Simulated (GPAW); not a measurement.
# Calculated records

```cif
data_in12cu
_symmetry_space_group_name_H-M 'P 1'
_symmetry_Int_Tables_number 1
_cell_length_a 9.0000
_cell_length_b 9.0000
_cell_length_c 35.6000
_cell_angle_alpha 90.000
_cell_angle_beta 90.000
_cell_angle_gamma 90.000
_cell_volume 2883.60
loop_
_atom_site_label
_atom_site_type_symbol
_atom_site_fract_x
_atom_site_fract_y
_atom_site_fract_z
_atom_site_occupancy
In1 In 0.50000 0.50000 0.04143 1
In2 In 0.50000 0.50000 0.12430 1
In3 In 0.50000 0.50000 0.20716 1
In4 In 0.50000 0.50000 0.29003 1
In5 In 0.50000 0.50000 0.37289 1
In6 In 0.49634 0.50000 0.45834 1
Cu7 Cu 0.73441 0.50000 0.50000 1
In8 In 0.49634 0.50000 0.54166 1
In9 In 0.50000 0.50000 0.62711 1
In10 In 0.50000 0.50000 0.70997 1
In11 In 0.50000 0.50000 0.79284 1
In12 In 0.50000 0.50000 0.87570 1
In13 In 0.50000 0.50000 0.95857 1
_calc_subject 'Ballistic transport through an In chain with a Cu atom bridging one bond, from relaxation to T(E)'
_calc_method 'GPAW LCAO, PAW setups; Landauer transmission from Green's functions with principal layers (ASE), zero bias (and 2 further levels or steps)'
_calc_program 'GPAW 26.7.0'
_calc_settings_of_one_run 'DZP basis, PBE, grid spacing 0.2 Å, smearing width 0.1 eV, energies (-2, 2, 0.025) eV, broadening 0.0001 eV, 1×1×2 SCF mesh, 13 k-points along the leads, period 8.85 Å, temperature 300 K, bias (0.1, 0.2, 0.5, 1, 1.5, 2) V'
_calc_cost '7 runs, 19 min in all on 1 thread of Intel Xeon Platinum 8375C at 2.90GHz (Ice Lake), shared host (the runs of this entry)'
_calc_notes 'The leads kept an estimated spacing and the cell its length, so the junction may be under some tension or compression. The geometry comes from the orbital basis, which tends to overbind, and kept the symmetry of the start, so a structure of lower symmetry may lie lower. The run had no spin polarisation, so a magnetic state, which chains and small molecules with open shells often have, wasn’t tested. Spin-orbit coupling is left out, which matters for the heavy atoms here. The currents use the zero-bias T(E) throughout, which holds only while the bias is small against the distance to the nearest feature.'
_calc_conductance '2.15 G₀'
_calc_transmission_at_the_fermi_level_mean_of_the_spins '2.16'
_calc_open_channels_of_the_lead_there '3'
```

[Logs are printed without paths, hosts, clocks, repeated set-up lines and the standing remarks that a program may print on its own settings, such as how far it seeks lower states.]

[Hosts, paths, dates, database ids (printed as entryN), source tags and the programs' standing remarks are cut or masked in the printed files.]
